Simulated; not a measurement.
# CaSe (001) on BaMoO3(001): work function and capacitance, part 2 of 5

How does CaSe (001) on BaMoO3(001) act as a gate dielectric or work-function layer?

Plane-wave DFT, PBE-D3(BJ), built-in PAW.

So far, work function, upper face (eV): step 2 (the bare metal) 3.52.

**3. Film on the metal, relaxed, 17 atoms, units 1**

System of this step: 1 unit of CaSe (001) on BaMoO3(001). The cell holds 17 atoms: 3 Ba, 9 O, 3 Mo, 1 Ca and 1 Se. Cell: a = 4.186 Å, b = 4.186 Å, c = 30.694 Å, α = 90.0°, β = 90.0°, γ = 90.0°. Regions: metal, 15 atoms (3 Ba, 9 O and 3 Mo); film, 2 atoms (1 Ca and 1 Se). Vacuum lies along c.

The structure is relaxed first, because levels and dipoles at a surface follow the positions of the outer atoms.

Contents of input.yaml:

```yaml
crystal:
  lattice:
    - [4.18607214, 0.0, 0.0]
    - [0.0, 4.18607214, 0.0]
    - [0.0, 0.0, 30.6940521746]
  atoms:
    - { symbol: Ba, position: [0.0, 0.0, 0.2932164169] }
    - { symbol: O, position: [0.5, 0.5, 0.2932164169] }
    - { symbol: Mo, position: [0.5, 0.5, 0.3571835472] }
    - { symbol: O, position: [0.0, 0.5, 0.3571835472] }
    - { symbol: O, position: [0.5, 0.0, 0.3571835472] }
    - { symbol: Ba, position: [0.0, 0.0, 0.4211506775] }
    - { symbol: O, position: [0.5, 0.5, 0.4211506775] }
    - { symbol: Mo, position: [0.5, 0.5, 0.4851178078] }
    - { symbol: O, position: [0.0, 0.5, 0.4851178078] }
    - { symbol: O, position: [0.5, 0.0, 0.4851178078] }
    - { symbol: Ba, position: [0.0, 0.0, 0.5490849381] }
    - { symbol: O, position: [0.5, 0.5, 0.5490849381] }
    - { symbol: Mo, position: [0.5, 0.5, 0.6130520684] }
    - { symbol: O, position: [0.0, 0.5, 0.6130520684] }
    - { symbol: O, position: [0.5, 0.0, 0.6130520684] }
    - { symbol: Ca, position: [0.0, 0.0, 0.7067835831] }
    - { symbol: Se, position: [0.5, 0.5, 0.7067835831] }
kpoints:
  mp_grid: { grid: [8, 8, 1] }
hamiltonian:
  xc: pbe
  dispersion: d3bj
scf:
  occupations: { method: fermi_dirac, width: 0.1 }
  convergence: { dr2_threshold: 1.0e-09 }
efield:
  axis: 3
  dipole_correction: true
  ramp_position: 0.97
  ramp_width: 0.06
relax:
  f_tol: 0.01
  max_steps: 90
  constraints: [{ sites: [0, 1, 2, 3, 4, 5, 6] }]
output:
  write_potential: true
  write_density: true
  volumetric_format: npy
```

On the command line:

```bash
$ dft run input.yaml --threads 4 --pin off --max-ram 12288MiB --backend cpu --events-out ev --progress --plain --runs-dir out
```

Numbers of over 12 decimals in the logs are rounded to 6 here.

Log:

```text
[...]
Crystal: 17 atoms, lattice volume = 537.858 Å³
Basis set: ecut = 420 eV, 10375 PW (Γ), exchange–correlation on 60×60×432 points (8 copies of the dense FFT grid, shifted against one another)
Bands: 93, of which v1, the nominal top of the filled ones, is band 76 counted from 1 (75 counted from 0)
Symmetry: 8 space group operations
[...]
k-points: 15 of 64
[...]
SCF iter   1: F=—  HF=-45128.130114 eV  |F-HF|=—  |Δ(HF+E_count)|=         —  Δρ=3.17e-3  dr2=1.50e-1  ethr=1.77e-3  p=-0.072 e·Å  D=-2.41e-2 V/Å  ΔV_dip=0.74 eV  dr2_dipole=6.09e-3  V_vac-E_F(+/−)=2.31/1.57 eV  ⟨swp⟩=12.9  Hψ=7542  notcnv=0
[...]
SCF iter  14: F=-45128.124712 eV  HF=-45128.124712 eV  |F-HF|=7.49e-10  |Δ(HF+E_count)|=   5.63e-9  Δρ=2.58e-7  dr2=3.23e-10  ethr=1.00e-12  p=-0.037 e·Å  D=-1.26e-2 V/Å  ΔV_dip=0.39 eV  dr2_dipole=2.97e-11  V_vac-E_F(+/−)=2.11/1.72 eV  ⟨swp⟩=6.3  Hψ=9912  notcnv=0
[...]
SCF 1 converged in 14 iterations: F = -45128.124712 eV  dr2 = 3.23e-10
[...]
relax step   1: F+E_penalty+E_count = -45128.12471153 eV  Δ(F+E_penalty+E_count) = +0.000e0 eV  max|allowed force component| = 1.126e0 eV/Å  Δτ_max = 0.0000 Å  (14 SCF iters, accepted)
[...]
SCF iter  12: F=-45128.381285 eV  HF=-45128.381285 eV  |F-HF|=5.09e-10  |Δ(HF+E_count)|=  3.20e-10  Δρ=2.12e-7  dr2=6.06e-10  ethr=1.00e-12  p=-0.107 e·Å  D=-3.59e-2 V/Å  ΔV_dip=1.10 eV  dr2_dipole=3.44e-11  V_vac-E_F(+/−)=2.82/1.72 eV  ⟨swp⟩=8.3  Hψ=8937  notcnv=0
[...]
SCF 2 converged in 12 iterations: F = -45128.381285 eV  dr2 = 6.06e-10
relax step   2: F+E_penalty+E_count = -45128.38128463 eV  Δ(F+E_penalty+E_count) = -2.566e-1 eV  max|allowed force component| = 9.837e-1 eV/Å  Δτ_max = 0.1950 Å  (12 SCF iters, accepted)
[...]
SCF iter  12: F=-45128.597053 eV  HF=-45128.597053 eV  |F-HF|=2.40e-10  |Δ(HF+E_count)|=   1.59e-9  Δρ=2.43e-7  dr2=5.45e-10  ethr=1.00e-12  p=-0.156 e·Å  D=-5.26e-2 V/Å  ΔV_dip=1.61 eV  dr2_dipole=1.55e-14  V_vac-E_F(+/−)=3.34/1.73 eV  ⟨swp⟩=7.9  Hψ=8045  notcnv=0
[...]
SCF 3 converged in 12 iterations: F = -45128.597053 eV  dr2 = 5.45e-10
relax step   3: F+E_penalty+E_count = -45128.59705300 eV  Δ(F+E_penalty+E_count) = -2.158e-1 eV  max|allowed force component| = 8.862e-1 eV/Å  Δτ_max = 0.1950 Å  (12 SCF iters, accepted)
[...]
relax step   4: F+E_penalty+E_count = -45128.78833024 eV  Δ(F+E_penalty+E_count) = -1.913e-1 eV  max|allowed force component| = 7.452e-1 eV/Å  Δτ_max = 0.1950 Å  (12 SCF iters, accepted)
[...]
relax step   5: F+E_penalty+E_count = -45128.92512921 eV  Δ(F+E_penalty+E_count) = -1.368e-1 eV  max|allowed force component| = 4.897e-1 eV/Å  Δτ_max = 0.1950 Å  (12 SCF iters, accepted)
[...]
relax step   6: F+E_penalty+E_count = -45128.99908604 eV  Δ(F+E_penalty+E_count) = -7.396e-2 eV  max|allowed force component| = 2.141e-1 eV/Å  Δτ_max = 0.1949 Å  (12 SCF iters, accepted)
[...]
relax step   7: F+E_penalty+E_count = -45129.01968392 eV  Δ(F+E_penalty+E_count) = -2.060e-2 eV  max|allowed force component| = 9.349e-2 eV/Å  Δτ_max = 0.1279 Å  (11 SCF iters, accepted)
[...]
relax step   8: F+E_penalty+E_count = -45129.02038374 eV  Δ(F+E_penalty+E_count) = -6.998e-4 eV  max|allowed force component| = 2.090e-2 eV/Å  Δτ_max = 0.0160 Å  (9 SCF iters, accepted)
SCF iter   1: F=—  HF=-45129.019501 eV  |F-HF|=—  |Δ(HF+E_count)|=         —  Δρ=1.40e-4  dr2=5.74e-4  ethr=1.28e-6  p=-0.280 e·Å  D=-9.41e-2 V/Å  ΔV_dip=2.89 eV  dr2_dipole=1.08e-4  V_vac-E_F(+/−)=4.63/1.74 eV  ⟨swp⟩=2.0  Hψ=2374  notcnv=0  defer=20
[...]
SCF iter   8: F=-45129.020430 eV  HF=-45129.020430 eV  |F-HF|=1.09e-10  |Δ(HF+E_count)|=    0.00e0  Δρ=9.06e-8  dr2=8.08e-11  ethr=1.00e-12  p=-0.280 e·Å  D=-9.42e-2 V/Å  ΔV_dip=2.89 eV  dr2_dipole=2.74e-11  V_vac-E_F(+/−)=4.63/1.74 eV  ⟨swp⟩=8.2  Hψ=9213  notcnv=0
[...]
SCF 9 converged in 8 iterations: F = -45129.020430 eV  dr2 = 8.08e-11
relax step   9: F+E_penalty+E_count = -45129.02043026 eV  Δ(F+E_penalty+E_count) = -4.652e-5 eV  max|allowed force component| = 2.596e-3 eV/Å  Δτ_max = 0.0025 Å  (8 SCF iters, accepted)
NSCF: frozen V_eff on 15 k-points
[...]
SCF converged after 8 iterations
Free energy (F): -45129.020430 eV
[...]
Internal energy: -45128.736809 eV  (E = F + TS)
E sigma→0 (E₀):  -45128.878620 eV
Entropy (-TS):   -0.283621 eV (-16.684 meV/atom)
Fermi energy:    4.391498 eV
Dipole field:    D = -0.094159 V/Å  (p = -0.279877 e·Å, saw-weighted, corrected)
Work function:   Φ+ = 4.6316 eV   Φ− = 1.7408 eV
[...]
--- Forces (eV/Å), atoms counted from 1 ---
  atom   1  Ba     0.00000000     0.00000000     0.75059990
  atom   2  O     -0.00000000     0.00000000    -0.34204104
  atom   3  Mo    -0.00000000     0.00000000    -0.33508328
  atom   4  O      0.00000000     0.00000000    -0.22007648
  atom   5  O      0.00000000     0.00000000    -0.22007648
  atom   6  Ba     0.00000000     0.00000000     0.18492648
  atom   7  O     -0.00000000     0.00000000     0.18040193
  atom   8  Mo     0.00000000     0.00000000    -0.00165725
  atom   9  O     -0.00000000     0.00000000     0.00077612
  atom  10  O      0.00000000     0.00000000     0.00077612
  atom  11  Ba    -0.00000000     0.00000000     0.00091829
  atom  12  O     -0.00000000     0.00000000     0.00194290
  atom  13  Mo     0.00000000     0.00000000     0.00259556
  atom  14  O      0.00000000     0.00000000    -0.00156642
  atom  15  O      0.00000000     0.00000000    -0.00156642
  atom  16  Ca     0.00000000     0.00000000    -0.00015779
  atom  17  Se     0.00000000     0.00000000    -0.00059494
  max |Σ_I F_I| component: 1.17e-4 eV/Å
--- Band table (eV; the first three rows and the last of 15) ---
  k-point 0: bands = [... 72 lower, 2.3776, 2.6076, 2.7276, 2.8490, 3.4719, 3.4719, 4.2733, 4.2733, ... 13 higher]
  k-point 1: bands = [... 72 lower, 2.4754, 2.9895, 3.0970, 3.1997, 3.4886, 3.5215, 4.2531, 4.2897, ... 13 higher]
  k-point 2: bands = [... 72 lower, 2.3012, 3.4742, 3.7559, 3.8533, 3.9459, 3.9950, 4.3344, 4.4611, ... 13 higher]
  k-point 14: bands = [... 72 lower, 1.9480, 4.9461, 4.9461, 5.3056, 5.3056, 5.4099, 5.5636, 5.6960, ... 13 higher]
--- Relaxed structure (9 steps of the walk, 9 accepted, 0 SCFs on fresh bases) ---
  F+E_penalty+E_count = -45129.02043026 eV   max|allowed force component| = 2.596e-3 eV/Å
  atoms:
    - { symbol: Ba, position: [0.0, 0.0, 0.2932164169] }
    - { symbol: O, position: [0.5, 0.5, 0.2932164169] }
    - { symbol: Mo, position: [0.5, 0.5, 0.3571835472] }
    - { symbol: O, position: [0.0, 0.5, 0.3571835472] }
    - { symbol: O, position: [0.5, 0.0, 0.3571835472] }
    - { symbol: Ba, position: [0.0, 0.0, 0.4211506775] }
    - { symbol: O, position: [0.5, 0.5, 0.4211506775] }
    - { symbol: Mo, position: [0.5, 0.5, 0.485508] }
    - { symbol: O, position: [0, 0.5, 0.485281] }
    - { symbol: O, position: [0.5, 0.0, 0.485281] }
    - { symbol: Ba, position: [0, 0.0, 0.549290] }
    - { symbol: O, position: [0.5, 0.5, 0.549540] }
    - { symbol: Mo, position: [0.5, 0.5, 0.615025] }
    - { symbol: O, position: [0, 0.5, 0.614929] }
    - { symbol: O, position: [0.5, 0.0, 0.614929] }
    - { symbol: Ca, position: [0, 0.0, 0.670288] }
    - { symbol: Se, position: [0.5, 0.5, 0.698774] }
```

The job ended after 4.6 min (4 threads of Arm Neoverse V1, shared host; peak memory 1.8 GiB; 18 min of CPU time).

Relaxation path:

| step | energy less that of the first step (eV) | largest force component (eV/Å) |
| --- | --- | --- |
| 1 | 0.0000 | 1.1256 |
| 2 | -0.2566 | 0.9837 |
| 3 | -0.4723 | 0.8862 |
| 4 | -0.6636 | 0.7452 |
| 5 | -0.8004 | 0.4897 |
| 6 | -0.8744 | 0.2141 |
| 7 | -0.8950 | 0.0935 |
| 8 | -0.8957 | 0.0209 |
| 9 | -0.8957 | 0.0026 |

The run keeps the 8 symmetry operations that it works with, so distortions that break them were not tested.

The atoms that moved most (Å):

| atom | dx | dy | dz | length |
| --- | --- | --- | --- | --- |
| Ca16 | 0.000 | 0.000 | -1.120 | 1.120 |
| Se17 | 0.000 | 0.000 | -0.246 | 0.246 |
| Mo13 | 0.000 | 0.000 | 0.061 | 0.061 |
| O14 | 0.000 | 0.000 | 0.058 | 0.058 |
| O15 | 0.000 | 0.000 | 0.058 | 0.058 |
| O12 | 0.000 | 0.000 | 0.014 | 0.014 |
| Mo8 | 0.000 | 0.000 | 0.012 | 0.012 |
| Ba11 | 0.000 | 0.000 | 0.006 | 0.006 |

Numbers from this step:

```yaml
energy_at_zero_smearing: -45128.8786 eV
work_function_upper_face: 4.632 eV
work_function_lower_face: 1.741 eV
dipole_along_the_normal: -0.2799 e·Å
step_between_the_vacuum_levels: 2.891 eV
```

Running mean over 3.927 and then 2.96 Å of the planar mean; the ramp of the sawtooth is left out. Table of electron's electrostatic potential energy less the Fermi level by z:

z (Å), electron's electrostatic potential energy less the Fermi level (eV) and a bar from the least value:
```
      3.5       1.69 #######################
      4.0       1.63 #######################
      4.5       1.56 #######################
      5.0       1.42 ######################
      5.5       1.10 ######################
      6.0       0.53 ####################
      6.5      -0.23 ###################
      7.0      -1.08 #################
      7.5      -2.12 ##############
      8.0      -3.40 ###########
      8.5      -4.70 ########
      9.0      -5.77 ######
      9.5      -6.65 ###
     10.0      -7.40 ##
     10.5      -7.94 
     11.0      -8.13 
     11.5      -8.14 
     12.0      -8.11 
     12.5      -8.08 
     13.0      -8.06 
     13.5      -8.04 
     14.0      -8.02 
     14.5      -8.02 
     15.0      -8.00 
     15.5      -7.96 
     16.0      -7.93 
     16.5      -7.93 
     17.0      -7.91 #
     17.5      -7.86 #
     18.0      -7.75 #
     18.5      -7.62 #
     19.0      -7.42 ##
     19.5      -6.91 ###
     20.0      -6.02 #####
     20.5      -4.95 #######
     21.0      -3.75 ##########
     21.5      -2.34 ##############
     22.0      -0.77 #################
     22.5       0.66 #####################
     23.0       1.82 #######################
     23.5       2.79 ##########################
     24.0       3.58 ############################
     24.5       4.12 #############################
     25.0       4.43 ##############################
     25.5       4.57 ##############################
     26.0       4.62 ##############################
     26.5       4.63 ##############################
     27.0       4.62 ##############################
     27.5       4.59 ##############################
```

The relaxation took 9 steps and lowered the energy by 0.90 eV; the largest force on the free atoms ends at 0.0026 eV/Å.

The work function is now 4.63 eV, +1.11 eV from the bare metal.

**4. Single point, 17 atoms, units 1, field 0.1 V/Å**

A sawtooth potential applies the field, turning back in the middle of the vacuum. With the dipole correction the typed value is the field outside the slab. The induced dipole is small, so the SCF threshold is tight.

Contents of input.yaml:

```yaml
crystal:
  lattice:
    - [4.18607214, 0.0, 0.0]
    - [0.0, 4.18607214, 0.0]
    - [0.0, 0.0, 30.6940521746]
  atoms:
    - { symbol: Ba, position: [0.0, 0.0, 0.2932164169] }
    - { symbol: O, position: [0.5, 0.5, 0.2932164169] }
    - { symbol: Mo, position: [0.5, 0.5, 0.3571835472] }
    - { symbol: O, position: [0.0, 0.5, 0.3571835472] }
    - { symbol: O, position: [0.5, 0.0, 0.3571835472] }
    - { symbol: Ba, position: [0.0, 0.0, 0.4211506775] }
    - { symbol: O, position: [0.5, 0.5, 0.4211506775] }
    - { symbol: Mo, position: [0.5, 0.5, 0.4855079784] }
    - { symbol: O, position: [0.0, 0.5, 0.4852806723] }
    - { symbol: O, position: [0.5, 0.0, 0.4852806723] }
    - { symbol: Ba, position: [0.0, 0.0, 0.5492904968] }
    - { symbol: O, position: [0.5, 0.5, 0.549540155] }
    - { symbol: Mo, position: [0.5, 0.5, 0.6150247706] }
    - { symbol: O, position: [0.0, 0.5, 0.6149293245] }
    - { symbol: O, position: [0.5, 0.0, 0.6149293245] }
    - { symbol: Ca, position: [0.0, 0.0, 0.6702882715] }
    - { symbol: Se, position: [0.5, 0.5, 0.6987743274] }
kpoints:
  mp_grid: { grid: [8, 8, 1] }
hamiltonian:
  xc: pbe
  dispersion: d3bj
scf:
  occupations: { method: fermi_dirac, width: 0.1 }
  convergence: { dr2_threshold: 1.0e-10 }
efield:
  axis: 3
  dipole_correction: true
  ramp_position: 0.97
  ramp_width: 0.06
  amplitude: 0.1
output:
  write_potential: true
  write_density: true
  volumetric_format: npy
```

Log:

```text
[...]
Crystal: 17 atoms, lattice volume = 537.858 Å³
Basis set: ecut = 420 eV, 10375 PW (Γ)
Bands: 93, of which v1, the nominal top of the filled ones, is band 76 counted from 1 (75 counted from 0)
Symmetry: 8 space group operations
[...]
k-points: 15 of 64
[...]
SCF iter   1: F=—  HF=-45152.013349 eV  |F-HF|=—  |Δ(HF+E_count)|=         —  Δρ=1.14e-1  dr2=9.16e1  ethr=3.10e-3  p=0.150 e·Å  D=5.06e-2 V/Å  ΔV_dip=-1.55 eV  dr2_dipole=2.85e-1  V_vac-E_F(+/−)=6.27/5.00 eV  ⟨swp⟩=13.5  Hψ=8275  notcnv=0
[...]
SCF iter  46: F=-45129.001391 eV  HF=-45129.001391 eV  |F-HF|=1.53e-10  |Δ(HF+E_count)|=  1.46e-11  Δρ=2.02e-8  dr2=2.10e-11  ethr=1.00e-12  p=-0.099 e·Å  D=-3.34e-2 V/Å  ΔV_dip=1.02 eV  dr2_dipole=1.80e-11  V_vac-E_F(+/−)=5.30/1.46 eV  ⟨swp⟩=20.3  Hψ=7313  notcnv=0
[...]
SCF 1 converged in 46 iterations: F = -45129.001391 eV  dr2 = 2.10e-11
[...]
SCF converged after 46 iterations
Free energy (F): -45129.001391 eV
[...]
Internal energy: -45128.716073 eV  (E = F + TS)
E sigma→0 (E₀):  -45128.858732 eV
Entropy (-TS):   -0.285318 eV (-16.783 meV/atom)
Fermi energy:    4.290914 eV
Dipole field:    D = -0.033388 V/Å  (p = -0.099242 e·Å, saw-weighted, corrected)
Work function:   not extracted (applied field tilts the vacuum); planar V_es + V_field profile in the machine report
[...]
--- Band table (eV; the first three rows and the last of 15) ---
  k-point 0: bands = [... 72 lower, 2.2845, 2.5068, 2.6272, 2.7477, 3.3769, 3.3769, 4.1772, 4.1772, ... 13 higher]
  k-point 1: bands = [... 72 lower, 2.3866, 2.8889, 2.9967, 3.0986, 3.3932, 3.4247, 4.1557, 4.1934, ... 13 higher]
  k-point 2: bands = [... 72 lower, 2.2154, 3.3777, 3.6555, 3.7534, 3.8449, 3.8961, 4.2378, 4.3628, ... 13 higher]
  k-point 14: bands = [... 72 lower, 1.8635, 4.8462, 4.8462, 5.2061, 5.2061, 5.3100, 5.4631, 5.5953, ... 13 higher]
```

Wall time 2.6 min (4 threads); peak memory 1.8 GiB.

This step gave:

* energy at zero smearing: -45128.8587 eV
* dipole along the normal: -0.09924 e·Å

The dipole is -0.0992 e·Å.

**5. Atoms held, 17 atoms, units 1, field -0.1 V/Å**

Edit input.yaml of step 4 so:

```diff
@@ -36,3 +36,3 @@
   ramp_width: 0.06
-  amplitude: 0.1
+  amplitude: -0.1
 output:
```

Log:

```text
[...]
Crystal: 17 atoms, lattice volume = 537.858 Å³
Basis set: ecut = 420 eV, 10375 PW (Γ)
Bands: 93, of which v1, the nominal top of the filled ones, is band 76 counted from 1 (75 counted from 0)
Symmetry: 8 space group operations
[...]
k-points: 15 of 64
[...]
SCF iter   1: F=—  HF=-45152.053895 eV  |F-HF|=—  |Δ(HF+E_count)|=         —  Δρ=1.14e-1  dr2=9.17e1  ethr=3.10e-3  p=-0.150 e·Å  D=-5.06e-2 V/Å  ΔV_dip=1.55 eV  dr2_dipole=3.81e-1  V_vac-E_F(+/−)=4.92/6.18 eV  ⟨swp⟩=13.3  Hψ=8158  notcnv=0
[...]
SCF iter  32: F=-45129.057265 eV  HF=-45129.057265 eV  |F-HF|=5.09e-11  |Δ(HF+E_count)|=  2.18e-11  Δρ=5.34e-8  dr2=4.26e-11  ethr=1.00e-12  p=-0.458 e·Å  D=-1.54e-1 V/Å  ΔV_dip=4.73 eV  dr2_dipole=5.33e-12  V_vac-E_F(+/−)=3.90/1.99 eV  ⟨swp⟩=21.1  Hψ=8384  notcnv=0
[...]
SCF 1 converged in 32 iterations: F = -45129.057265 eV  dr2 = 4.26e-11
[...]
SCF converged after 32 iterations
Free energy (F): -45129.057265 eV
[...]
Internal energy: -45128.775844 eV  (E = F + TS)
E sigma→0 (E₀):  -45128.916554 eV
Entropy (-TS):   -0.281421 eV (-16.554 meV/atom)
Fermi energy:    4.489194 eV
Dipole field:    D = -0.154130 V/Å  (p = -0.458135 e·Å, saw-weighted, corrected)
Work function:   not extracted (applied field tilts the vacuum); planar V_es + V_field profile in the machine report
[...]
--- Band table (eV; the first three rows and the last of 15) ---
  k-point 0: bands = [... 72 lower, 2.4675, 2.7053, 2.8250, 2.9474, 3.5637, 3.5637, 4.3664, 4.3664, ... 13 higher]
  k-point 1: bands = [... 72 lower, 2.5611, 3.0870, 3.1942, 3.2979, 3.5809, 3.6152, 4.3473, 4.3828, ... 13 higher]
  k-point 2: bands = [... 72 lower, 2.3839, 3.5676, 3.8532, 3.9502, 4.0440, 4.0908, 4.4280, 4.5563, ... 13 higher]
  k-point 14: bands = [... 72 lower, 2.0296, 5.0431, 5.0431, 5.4021, 5.4021, 5.5066, 5.6612, 5.7938, ... 13 higher]
```

It took 1.9 min on 4 threads; peak memory 1.8 GiB; 7.7 min of CPU time.

Numbers from this step:

- energy at zero smearing: -45128.9166 eV
- dipole along the normal: -0.4581 e·Å

The dipole is -0.458 e·Å.

[end of part 2 of 5]

[Logs are printed without paths, hosts, clocks, repeated set-up lines and the standing remarks that a program may print on its own settings, such as how far it seeks lower states.]

[Hosts, paths, dates, database ids (printed as entryN), source tags and the programs' standing remarks are cut or masked in the printed files.]

[Maps of the electrostatic potential energy from the program leave out the sawtooth potential of an applied field or a dipole correction, so their vacuum need not be flat; planar profiles and work functions include it.]
